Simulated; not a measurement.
**SiSe2 (1T monolayer): G0W0 under other settings**

Aim: change settings of a G0W0 run on SiSe2 (1T monolayer) and see what moves.

Main program and level: unnamed code; G0W0 on PBE, plane waves, PAW; PAW set soft_1.

In doubt: GW ran without a cut-off Coulomb interaction for the vacuum (step 4), so the values of those runs are not to be relied on.

## Step 1: The structure

The cell holds 3 atoms: 1 Si and 2 Se. Its edges and angles: a = 3.508 Å, b = 3.508 Å, c = 28.900 Å, α = 90.0°, β = 90.0°, γ = 120.0°. Vacuum lies along c.

The structure was relaxed with PBE. The runs that relaxed it are not among those shown. The Coulomb interaction is cut off across the vacuum.

## Step 2: The base run: 3×3×1 mesh, 277 empty bands, screening to 54 eV, PAW set soft_1 files

Now the one-shot GW correction: screening in the RPA, then the self-energy of the levels asked for. This step takes PAW set soft_1 files.

input.yaml

```yaml
crystal:
  lattice:
    - [3.5082383166, 0.0, 0.0]
    - [-1.7541191583, 3.0382235047, 0.0]
    - [0.0, 0.0, 28.9]
  atoms:
    - { symbol: Si, position: [0.0, 0.0, 0.5] }
    - { symbol: Se, position: [0.3333333333, 0.6666666667, 0.5496987747] }
    - { symbol: Se, position: [0.6666666667, 0.3333333333, 0.4503012253] }
  periodic: [true, true, false]
kpoints:
  mp_grid: { grid: [3, 3, 1] }
hamiltonian:
  xc: pbe
  pseudopotentials: { kind: paw, paw: { folder: soft_1 } }
scf:
  occupations: { method: fixed }
gw:
  n_empty_bands: 277
  ecut_chi: 54.0
  qp_bands: [v2, c2]
  qp_kpoints: band_edges
  screening: { model: contour_deformation }
```

Command:

```console
> dft run input.yaml --threads 4 --pin off --max-ram 17510MiB --backend cpu --events-out ev --progress --plain --runs-dir out
```

Numbers of over 12 decimals in the logs are rounded to 6 here.

The program printed:

```text
Engine: dft, aarch64-unknown-linux-gnu
Pseudopotentials: kind: paw
Pseudopotential: Si, paw, valence charge 4, recommended cutoff 420 eV (normal), soft_1/Si.paw
Pseudopotential: Se, paw, valence charge 16, recommended cutoff 420 eV (normal), soft_1/Se.paw
Functional definition: PBE
  parameter kappa = 0.804
  parameter beta = 0.066725
  exchange = pbe_x(kappa = kappa, mu = beta*pi^2/3)
  correlation = pbe_c(beta = beta)
Crystal: 3 atoms, lattice volume = 308.040 Å³
Basis set: ecut = 420 eV, 5971 PW (Γ)
Bands: 22, of which v1, the nominal top of the filled ones, is band 18 counted from 1 (17 counted from 0)
Symmetry: 12 space group operations
Space group: P-3m1 (ITA 164), of the structure as read, at distance tolerance 6.8e-5 Å
k-points: 3 of 9
Non-local potential: Si, projectors of the file, l = 0: 2, l = 1: 2, l = 2: 1
Non-local potential: Se, projectors of the file, l = 0: 2, l = 1: 2, l = 2: 3, l = 3: 1
PAW form: soft (Blöchl's): semilocal exchange-correlation on the pseudo side does not see the compensation charge
PAW one-centre angular grid: Si, 110 points (default); XC on 64 Gauss nodes
PAW one-centre angular grid: Se, 590 points (default); XC on 64 Gauss nodes
Initial density: superposition of atomic densities (neutral atoms: chi_scale 0, normalization atom)
Initial wavefunctions: pseudopotential atomic-orbital guess
Functional: x = pbe(κ = 0.804, μ = 0.219515), c = pbe(β = 0.066725)
iter 1 solved again at ethr=2.09e-3 eV; its pass at ethr=3.10e-3 eV (dr2=7.52e-1 eV) is discarded
SCF iter   1: F=—  HF=-11574.524883 eV  |F-HF|=—  |Δ(HF+E_count)|=         —  Δρ=1.56e-2  dr2=7.52e-1  ethr=2.09e-3  ⟨swp⟩=1.3  Hψ=457  notcnv=0  defer=4
preconditioner: auto → none  [insulator: Δε(μ)=1.691 eV  Ē_g=9.962 eV  n_scr=16 (ndim 8)  ℏωp=8.5 eV  f_vac=0.761  ε∞_Penn≈1.7]
SCF iter   2: F=—  HF=-11574.361840 eV  |F-HF|=—  |Δ(HF+E_count)|=   1.63e-1  Δρ=6.89e-3  dr2=9.42e-2  ethr=2.09e-3  ⟨swp⟩=3.3  Hψ=119  notcnv=0  defer=5
SCF iter   3: F=—  HF=-11574.358464 eV  |F-HF|=—  |Δ(HF+E_count)|=   3.38e-3  Δρ=2.17e-3  dr2=1.91e-2  ethr=2.62e-4  ⟨swp⟩=4.0  Hψ=143  notcnv=0  defer=5
SCF iter   4: F=—  HF=-11574.359521 eV  |F-HF|=—  |Δ(HF+E_count)|=   1.06e-3  Δρ=9.67e-4  dr2=1.33e-2  ethr=5.32e-5  ⟨swp⟩=5.7  Hψ=115  notcnv=0  defer=5
SCF iter   5: F=—  HF=-11574.356594 eV  |F-HF|=—  |Δ(HF+E_count)|=   2.93e-3  Δρ=2.51e-4  dr2=8.26e-5  ethr=3.68e-5  ⟨swp⟩=3.7  Hψ=104  notcnv=0  defer=5
SCF iter   6: F=—  HF=-11574.356674 eV  |F-HF|=—  |Δ(HF+E_count)|=   8.01e-5  Δρ=8.07e-5  dr2=2.25e-5  ethr=2.29e-7  ⟨swp⟩=3.7  Hψ=161  notcnv=0  defer=5
SCF iter   7: F=—  HF=-11574.356629 eV  |F-HF|=—  |Δ(HF+E_count)|=   4.55e-5  Δρ=4.03e-5  dr2=5.07e-6  ethr=6.26e-8  ⟨swp⟩=3.3  Hψ=135  notcnv=0  defer=5
SCF iter   8: F=-11574.356617 eV  HF=-11574.356617 eV  |F-HF|=2.12e-8  |Δ(HF+E_count)|=   1.13e-5  Δρ=5.62e-6  dr2=4.56e-8  ethr=2.78e-10  ⟨swp⟩=11.0  Hψ=490  notcnv=0
SCF 1 converged in 8 iterations: F = -11574.356617 eV  dr2 = 4.56e-8
[...]
NSCF: frozen V_eff on 3 k-points
G₀W₀ screening: q 1/3
[... further progress lines ...]
NSCF: frozen V_eff on 1 k-points
SCF converged after 8 iterations
Free energy (F): -11574.356617 eV
Harris-Foulkes:  -11574.356617 eV  (|F-HF|=2.12e-8)
Internal energy: -11574.356617 eV  (E = F + TS)
E sigma→0 (E₀):  -11574.356617 eV
Fermi energy:    -5.852130 eV
--- Per-component energies (eV) ---
  E_band       = -1227.254294
  E_kinetic    = 266.527809
  E_local      = -66691.922957  (includes V_loc(G=0)·N_el)
  E_nonlocal   = -688.790677
  E_hartree    = 33247.223620
  E_xc         = -227.594589
  E_vxc        = -229.900370  (∫ρ·V_xc dr)
  E_paw        = -4771.365299  (= ΣΔE_a)
  E_vpaw       = -377.631035  (= ΣTr[D̂ρ^β])
  E_aug_tail   = -0.000733  (compensation charges beyond the density's cutoff)
  E_ewald      = 27291.566207
  E_smearing   = -0.000000  (= −TS)
  E_closure    = -0.000000  (closes the sum)
  Σ components = -11574.356617   (vs F -11574.356617, Δ=0.00e0)
--- Band table (eV) ---
  k-point 0: bands = [... 14 lower, -6.0541, -6.0541, -5.8521, -5.8521, -3.3274, -2.0638, -1.2304, -1.2304]
  k-point 1: bands = [... 14 lower, -8.5442, -8.0985, -6.5891, -5.9206, -4.3787, -1.0899, -0.6333, 0.2420]
  k-point 2: bands = [... 14 lower, -10.2600, -9.8504, -6.7532, -6.7532, -3.5239, -0.0585, -0.0585, 0.9584]
--- G₀W₀: contour deformation, 6 samples at zero and on the imaginary axis and 1 off it, 9 q-points, 277 empty bands' worth ---
  eigenvalues of the whole cell's RPA ε∞ on this k-mesh (on a slab, of 1 + 4πα/V) = 1.1686, 5.6630, 5.6630; static W/v taken at q = 0 is 0.394270
  gw.qp_kpoints: band_edges: 2 of 3 stored k-points solved, in 1 pass; an edge of the gap read off the rows below is read off those points alone
    valence top: of the k-points left out ik 2 came nearest to being solved in a further pass, in band 17 (counted from 1, as in the quasiparticle table): it holds the edge there only if its correction is more favourable than any solved in that band by at least 0.901 eV; those differ by 0.106 eV
    conduction bottom: of the k-points left out ik 2 came nearest to being solved in a further pass, in band 19 (counted from 1, as in the quasiparticle table): it holds the edge there only if its correction is more favourable than any solved in that band by at least 0.855 eV; those differ by 0.126 eV
    ik  band        ε_KS         Σx   Σc(E_QP)       V_xc       Z   E_QP_lin       E_QP  E_QP is
     0    17     -5.8521   -17.7336     2.2107   -15.3691  0.7153    -6.0069    -6.0060  root
     0    18     -5.8521   -17.7336     2.2107   -15.3691  0.7153    -6.0069    -6.0060  root
     0    19     -3.3274    -9.7133    -3.8583   -14.1460  0.7339    -2.7481    -2.7531  root
     0    20     -2.0638    -8.3002    -4.5060   -13.4078  0.7213    -1.4704    -1.4621  root
     1    17     -6.5891   -16.7970     2.3406   -14.1961  0.7151    -6.8525    -6.8494  root
     1    18     -5.9206   -17.6231     2.2066   -15.2647  0.7160    -6.0732    -6.0723  root
     1    19     -4.3787    -9.2676    -3.5253   -13.2415  0.7346    -3.9232    -3.9301  root
     1    20     -1.0899    -7.1079    -4.2544   -11.7927  0.7437    -0.6508    -0.6596  root
```

The job ended after 15 s (4 threads of Arm Neoverse V1, shared host; peak memory 1.2 GiB; 55 s of CPU time).

This step gave:

| Item | Value |
| --- | --- |
| bands summed | 295 |
| plane waves in the screening matrix | 275 |
| q-points in the mesh | 9 |
| G0W0 gap on the mesh | 2.076 eV |
| k of the valence top | 0, 0, 0 |
| k of the conduction bottom | 0, 0.3333, 0 |
| starting gap on the mesh | 1.473 eV |
| Z at the valence top | 0.7153 |
| Z at the conduction bottom | 0.7346 |
| least direct G0W0 gap on the computed points | 2.142 eV |

The gap on the mesh goes from 1.47 eV to 2.08 eV, a correction of +0.60 eV. Between the two edge states, bare exchange in place of the xc potential would open the gap by 6.34 eV, and correlation takes back 5.74 eV.

## Step 3: Variant: taller cell

The cell differs from the one that the last finished run ended in (c 28.900 → 40.900 Å).

input.yaml, the sections that differ from step 2:

```yaml
crystal:
  lattice:
    - [3.5082383166, 0.0, 0.0]
    - [-1.7541191583, 3.0382235047, 0.0]
    - [0.0, 0.0, 40.9]
  atoms:
    - { symbol: Si, position: [0.0, 0.0, 0.5] }
    - { symbol: Se, position: [0.3333333333, 0.6666666667, 0.5351172271] }
    - { symbol: Se, position: [0.6666666667, 0.3333333333, 0.4648827729] }
  periodic: [true, true, false]
gw:
  n_empty_bands: 392
  ecut_chi: 54.0
  qp_bands: [v2, c2]
  qp_kpoints: band_edges
  screening: { model: contour_deformation }
# kpoints, hamiltonian, scf: as in step 2
```

The program printed:

```text
[...]
Crystal: 3 atoms, lattice volume = 435.945 Å³
Basis set: ecut = 420 eV, 8507 PW (Γ)
Bands: 22, of which v1, the nominal top of the filled ones, is band 18 counted from 1 (17 counted from 0)
Symmetry: 12 space group operations
[...]
k-points: 3 of 9
[...]
SCF iter   8: F=-11574.356629 eV  HF=-11574.356629 eV  |F-HF|=2.17e-9  |Δ(HF+E_count)|=   3.14e-7  Δρ=7.18e-7  dr2=2.03e-9  ethr=2.78e-10  ⟨swp⟩=12.3  Hψ=309  notcnv=0
SCF 1 converged in 8 iterations: F = -11574.356629 eV  dr2 = 2.03e-9
[...]
NSCF: frozen V_eff on 3 k-points
G₀W₀ screening: q 1/3
[... further progress lines ...]
[...]
SCF converged after 8 iterations
Free energy (F): -11574.356629 eV
[...]
Internal energy: -11574.356629 eV  (E = F + TS)
E sigma→0 (E₀):  -11574.356629 eV
Fermi energy:    -5.852293 eV
[...]
--- Band table (eV) ---
  k-point 0: bands = [... 14 lower, -6.0542, -6.0542, -5.8523, -5.8523, -3.3275, -2.0639, -1.2306, -1.2306]
  k-point 1: bands = [... 14 lower, -8.5443, -8.0987, -6.5893, -5.9208, -4.3788, -1.0900, -0.6333, 0.2418]
  k-point 2: bands = [... 14 lower, -10.2601, -9.8506, -6.7534, -6.7534, -3.5241, -0.0586, -0.0586, 0.9582]
[...]
bands read: the sum over 410 bands ends inside a degenerate multiplet in 1 slot, whose members it reads at an even weight; the widest, k=2: bands 410 to 411 (counted from 1) at 1/2 each
[...]
0    17     -5.8523   -17.7336     2.2121   -15.3691  0.7154    -6.0056    -6.0047  root
     0    18     -5.8523   -17.7336     2.2121   -15.3691  0.7154    -6.0056    -6.0047  root
     0    19     -3.3275    -9.7135    -3.8589   -14.1462  0.7341    -2.7488    -2.7538  root
     0    20     -2.0639    -8.3003    -4.5063   -13.4079  0.7214    -1.4709    -1.4626  root
     1    17     -6.5893   -16.7970     2.3399   -14.1962  0.7152    -6.8533    -6.8502  root
     1    18     -5.9208   -17.6231     2.2082   -15.2648  0.7161    -6.0718    -6.0709  root
     1    19     -4.3788    -9.2677    -3.5253   -13.2416  0.7347    -3.9234    -3.9303  root
     1    20     -1.0900    -7.1082    -4.2550   -11.7931  0.7437    -0.6513    -0.6601  root
```

Wall time 32 s (4 threads); peak memory 2 GiB.

The G0W0 gap on the mesh is 2.074 eV.

Against the base:

```
        setting  base  variant
    empty bands   277      392
cell height (Å)  28.9     40.9
```

```
                                    quantity  variant   base
                    starting gap on the mesh    1.473  1.473
                        G0W0 gap on the mesh    2.074  2.076
least direct G0W0 gap on the computed points    2.141  2.142
                        Z at the valence top    0.715  0.715
                  Z at the conduction bottom    0.735  0.735
```

## Step 4: Variant: repeated sheets, Coulomb interaction not cut

The cell differs from the one that the last finished run ended in (c 40.900 → 10.800 Å).

input.yaml, the sections that differ from step 3:

```yaml
crystal:
  lattice:
    - [3.5082383166, 0.0, 0.0]
    - [-1.7541191583, 3.0382235047, 0.0]
    - [0.0, 0.0, 10.8]
  atoms:
    - { symbol: Si, position: [0.0, 0.0, 0.5] }
    - { symbol: Se, position: [0.3333333333, 0.6666666667, 0.6329902396] }
    - { symbol: Se, position: [0.6666666667, 0.3333333333, 0.3670097604] }
  periodic: [true, true, true]
gw:
  n_empty_bands: 103
  ecut_chi: 54.0
  qp_bands: [v2, c2]
  qp_kpoints: band_edges
  screening: { model: contour_deformation }
# kpoints, hamiltonian, scf: as in step 3
```

The program printed:

```text
[...]
Crystal: 3 atoms, lattice volume = 115.115 Å³
Basis set: ecut = 420 eV, 2239 PW (Γ)
Bands: 22, of which v1, the nominal top of the filled ones, is band 18 counted from 1 (17 counted from 0)
Symmetry: 12 space group operations
[...]
k-points: 3 of 9
[...]
SCF iter   8: F=-11574.354730 eV  HF=-11574.354730 eV  |F-HF|=2.93e-9  |Δ(HF+E_count)|=   2.46e-7  Δρ=2.30e-6  dr2=5.20e-9  ethr=2.78e-10  ⟨swp⟩=8.0  Hψ=256  notcnv=0
SCF 1 converged in 8 iterations: F = -11574.354730 eV  dr2 = 5.20e-9
[...]
G₀W₀ screening: q 1/3
[... further progress lines ...]
[...]
SCF converged after 8 iterations
Free energy (F): -11574.354730 eV
[...]
Internal energy: -11574.354730 eV  (E = F + TS)
E sigma→0 (E₀):  -11574.354730 eV
Fermi energy:    1.591044 eV
[...]
--- Band table (eV) ---
  k-point 0: bands = [... 14 lower, 1.3891, 1.3891, 1.5910, 1.5910, 4.0916, 5.3860, 6.2126, 6.2126]
  k-point 1: bands = [... 14 lower, -1.1019, -0.6553, 0.8547, 1.5225, 3.0643, 6.3421, 6.8500, 7.6848]
  k-point 2: bands = [... 14 lower, -2.8169, -2.4074, 0.6892, 0.6892, 3.9177, 7.3933, 7.3933, 8.4141]
[...]
0    17      1.5910   -17.8446     2.3823   -15.3691  0.7255     1.4975     1.4978  root
     0    18      1.5910   -17.8446     2.3823   -15.3691  0.7255     1.4975     1.4978  root
     0    19      4.0916    -9.4081    -3.8903   -13.8960  0.7473     4.6937     4.6892  root
     0    20      5.3860    -8.3488    -4.5380   -13.4829  0.7274     5.9678     5.9821  root
     1    17      0.8547   -17.0598     2.5778   -14.2043  0.7245     0.5738     0.5769  root
     1    18      1.5225   -17.7797     2.3991   -15.2647  0.7260     1.4060     1.4065  root
     1    19      3.0643    -9.1737    -3.5952   -13.2414  0.7451     3.5429     3.5367  root
     1    20      6.3421    -7.0211    -4.2908   -11.7533  0.7551     6.7915     6.7836  root
```

The job ended after 2.3 s (4 threads; peak memory 0.39 GiB; 7 s of CPU time).

Against the base:

```
        setting               base  variant
    empty bands                277      103
cell height (Å)               28.9     10.8
Coulomb cut-off  across the vacuum     none
```

```
                                    quantity  variant   base
                    starting gap on the mesh    1.473  1.473
                        G0W0 gap on the mesh    2.039  2.076
least direct G0W0 gap on the computed points    2.130  2.142
                        Z at the valence top    0.725  0.715
                  Z at the conduction bottom    0.745  0.735
```

## Step 5: Summary of results

| Property | Result |
| --- | --- |
| base | 2.08 eV, 15 s |
| taller cell | 2.07 eV, 32 s |
| repeated sheets, Coulomb interaction not cut | 2.04 eV, 2.3 s |

What this shows: Taller cell: the gap moves by −0.001 eV and the time by a factor of 2.1. The variant differs from the base in empty bands and cell height together, so the change can't be laid to one of them. Repeated sheets, Coulomb interaction not cut: the gap moves by −0.04 eV and the time by a factor of 0.15; such settings are too crude to quote. The variant differs from the base in empty bands, cell height and Coulomb cut-off together, so the change can't be laid to one of them. All runs here use a coarse mesh and modest cutoffs; they test settings and are not final values. Mesh or cutoff lie under what a gap needs, so these runs test behaviour and cost; their gaps are not to be quoted. The mesh in the plane is coarse for a sheet; gap and any exciton binding can still move on denser ones. The many-body steps are scalar-relativistic: spin-orbit coupling is not in them.

[Paths, hosts, dates, memory and timing lines, banners, echoed tables and standing remarks are left out of the program output.]

[Logs are printed without paths, hosts, clocks, repeated set-up lines and the standing remarks that a program may print on its own settings, such as how far it seeks lower states.]

[Runs of the session that timed out or met a known fault of the program may be left out.]

[Cells called generated may have been cut or substituted from an entry of the Crystallography Open Database or the Materials Project.]

[Hosts, paths, dates, database ids (printed as entryN), source tags and the programs' standing remarks are cut or masked in the printed files.]
